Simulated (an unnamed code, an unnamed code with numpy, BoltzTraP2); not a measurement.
# NaAgH2 (invented, CuAu-ordered zincblende type): deformation potentials from strained cells, part 2 of 2

Wanted: volume and shear deformation potentials of NaAgH2 (invented, CuAu-ordered zincblende type), with elastic constants from the same runs. The cell was relaxed beforehand at this level; its volume lies 0.5 % over that of the starting entry.

unnamed code; DFT PBEsol, scalar-relativistic, plane waves, PAW.

So far. Step 5 (Strained cell: uniform, -0.5 %): The pressure is 0.58 GPa.

## Step 9: Strained cell: along z, -0.5 %

The same strain reversed: the difference of the two runs gives the linear term.

The cell differs from the one that the last finished run ended in (c 4.773 → 4.725 Å).

input.yaml

```yaml
crystal:
  lattice:
    - [3.3082228883, 0.0, 0.0]
    - [0.0, 3.3082228883, 0.0]
    - [0.0, 0.0, 4.7252141122]
  atoms:
    - { symbol: Na, position: [0.0, 0.0, 0.0] }
    - { symbol: Ag, position: [0.5, 0.5, 0.5] }
    - { symbol: H, position: [0.0, 0.5, 0.3146705258] }
    - { symbol: H, position: [0.5, 0.0, 0.6853294742] }
kpoints:
  mp_grid: { grid: [6, 6, 6] }
hamiltonian:
  xc: pbesol
scf:
  occupations: { method: gaussian, width: 0.01 }
  n_extra_bands: 7
output:
  forces: true
  stress: true
  eigenvalues: true
  eigenstates:
    kpoints:
      - [0.0, 0.5, 0.5]
      - [0.5, 0.0, 0.5]
      - [-0.246411097, -0.246411097, 0.0]
      - [-0.246411097, 0.246411097, 0.0]
  write_potential: true
  volumetric_format: npy
relax:
  adjacent_minimum: "off"
  f_tol: 0.002
  max_steps: 30
```

Started as:

```console
$ dft run input.yaml --threads 2 --pin off --max-ram 5120MiB --backend cpu --events-out ev --progress --plain --runs-dir out
```

Numbers of over 12 decimals in the logs are rounded to 6 here.

The log of the run:

```text
[...]
Crystal: 4 atoms, lattice volume = 51.714 Å³
Basis set: ecut = 420 eV, 1023 PW (Γ), exchange–correlation on 48×48×64 points (8 copies of the dense FFT grid, shifted against one another)
Bands: 22, of which v1, the nominal top of the filled ones, is band 15 counted from 1 (14 counted from 0)
Symmetry: 8 space group operations
[...]
k-point 39: bands = [... 11 lower, 2.9683, 3.3590, 5.4596, 5.4596, 10.0281, 10.2490, 11.8803, 11.8803, ... 3 higher]
--- Relaxed structure (2 steps of the walk, 2 accepted, 0 SCFs on fresh bases) ---
  F+E_penalty+E_count = -9029.47099014 eV   max|allowed force component| = 6.154e-4 eV/Å
  atoms:
    - { symbol: Na, position: [0, 0.0, 0] }
    - { symbol: Ag, position: [0.5, 0.5, 0.5] }
    - { symbol: H, position: [0, 0.5, 0.314133] }
    - { symbol: H, position: [0.5, 0.0, 0.685867] }
[key lines of the parts left out:]
SCF converged after 5 iterations
Free energy (F): -9029.470990 eV
Fermi energy:    6.773475 eV
P = ⅓ Tr σ = 0.1752 GPa (1.752 kbar)
```

Elapsed: 4.1 s, on 2 threads of Arm Neoverse V2, shared host; peak memory 0.35 GiB.

From the run's Fermi level; bands 1 to 15 are filled. Levels at the listed points:

| k1 | k2 | k3 | band 13 (eV) | band 14 (eV) | band 15 (eV) | band 16 (eV) | band 17 (eV) | band 18 (eV) |
| --- | --- | --- | --- | --- | --- | --- | --- | --- |
| 0 | 0.5 | 0.5 | -3.927 | -2.28 | -2.067 | 0.4454 | 2.781 | 9.289 |
| 0.5 | 0 | 0.5 | -3.927 | -2.28 | -2.067 | 0.4454 | 2.781 | 9.289 |
| -0.2464 | -0.2464 | 0 | -4.144 | -3.841 | -0.1921 | 4.053 | 4.56 | 5.269 |
| -0.2464 | 0.2464 | 0 | -4.144 | -3.841 | -0.1921 | 4.053 | 4.56 | 5.269 |

## Step 10: Deformation potentials

Levels of different cells share no zero. Differences between bands need none; single edges are taken against the potential at the nuclei and a deep semicore band.

This step: DFT PBEsol, scalar-relativistic, plane waves, PAW (unnamed code with numpy post-processing).

This step gave:

| Item | Value |
| --- | --- |
| modulus for uniform scaling (Voigt) | 39.5 GPa |
| conduction volume potential | -1.058 eV, from the deepest semicore band |
| valence volume potential | -2.06 eV, from the deepest semicore band |
| longitudinal constants | 66, 66, 55.2 GPa, along x, y and z of the run's Cartesian frame, ions relaxed |
| effective acoustic potentials | 3.25, 2.64 eV, electrons and holes, as the scattering model takes them: the volume part, with a shear part where a uniaxial potential or b and d were obtained; below cubic symmetry the r.m.s. over the strain directions that were run, each counted once |
| bulk modulus | 39.3 GPa |
| volume deformation potential of the gap | 1.002 eV, dE_gap/dlnV |
| pressure coefficient of the gap | -21.4 meV/GPa |

Central differences at +-0.005; hydro per unit volume strain; mean over a degenerate set; potential at the nuclei: smooth potential under a Gaussian of 0.2 Å, mean over atoms; neither reference gives absolute potentials. Deformation, by row:

| strain | band | point | kx (Å⁻¹) | ky (Å⁻¹) | kz (Å⁻¹) | dE/d(strain), from the electrostatic potential at the nuclei (eV) | the same from the deepest semicore band (eV) | lowest branch less the mean (eV) | highest branch less the mean (eV) |
| --- | --- | --- | --- | --- | --- | --- | --- | --- | --- |
| hydro | conduction | R | 0 | -0.95 | -0.662 | -0.139 | -1.058 | - | - |
| hydro | valence | Γ-M 0.49 | -0.468 | -0.468 | 0 | -1.14 | -2.06 | - | - |
| xx | conduction | R | 0 | -0.95 | -0.662 | 3.849 | 3.307 | - | - |
| xx | conduction | R | -0.95 | 0 | -0.662 | -4.76 | -5.302 | - | - |
| xx | valence | Γ-M 0.49 | -0.468 | -0.468 | 0 | -0.921 | -1.462 | - | - |
| zz | conduction | R | 0 | -0.95 | -0.662 | 0.423 | -1.256 | - | - |
| zz | valence | Γ-M 0.49 | -0.468 | -0.468 | 0 | -1.757 | -3.436 | - | - |

One per cent more volume, by uniform scaling, moves the gap of 0.64 eV by +10 meV.

## Step 11: Summary of results

```json
{"modulus for uniform scaling (Voigt)": "39.5 GPa", "conduction volume potential": "-1.058 eV, from the deepest semicore band", "valence volume potential": "-2.06 eV, from the deepest semicore band", "longitudinal constants": "66, 66, 55.2 GPa, along x, y and z of the run's Cartesian frame, ions relaxed", "effective acoustic potentials": "3.25, 2.64 eV, electrons and holes, as the scattering model takes them: the volume part, with a shear part where a uniaxial potential or b and d were obtained; below cubic symmetry the r.m.s. over the strain directions that were run, each counted once", "bulk modulus": "39.3 GPa", "volume deformation potential of the gap": "1.002 eV, dE_gap/dlnV", "pressure coefficient of the gap": "-21.4 meV/GPa"}
```

The gap changes by 1.00 eV per unit of uniform volume strain, and by -21 meV per GPa of hydrostatic pressure. Uniform shrinking of the cell narrows the gap. Pressure strains the axes unevenly, so the pressure coefficient follows from the strain along each axis and is not the volume potential over the bulk modulus. Differences between bands need no reference. Shifts of a single edge depend on the reference, and neither one used here is absolute. Spin–orbit coupling is left out, which can shift and split bands of the heavier elements. The structure was built on a prototype and is not known to exist; its stability against other structures was not tested. Below cubic symmetry pressure strains the axes unequally, so the pressure coefficient is built from the potentials along the axes and differs from −a/B.

[Launcher and loader lines and one remark on files are left out of these logs.]

[Logs are printed without paths, hosts, clocks, repeated set-up lines and the standing remarks that a program may print on its own settings, such as how far it seeks lower states.]

[Hosts, paths, dates, database ids (printed as entryN), source tags and the programs' standing remarks are cut or masked in the printed files.]
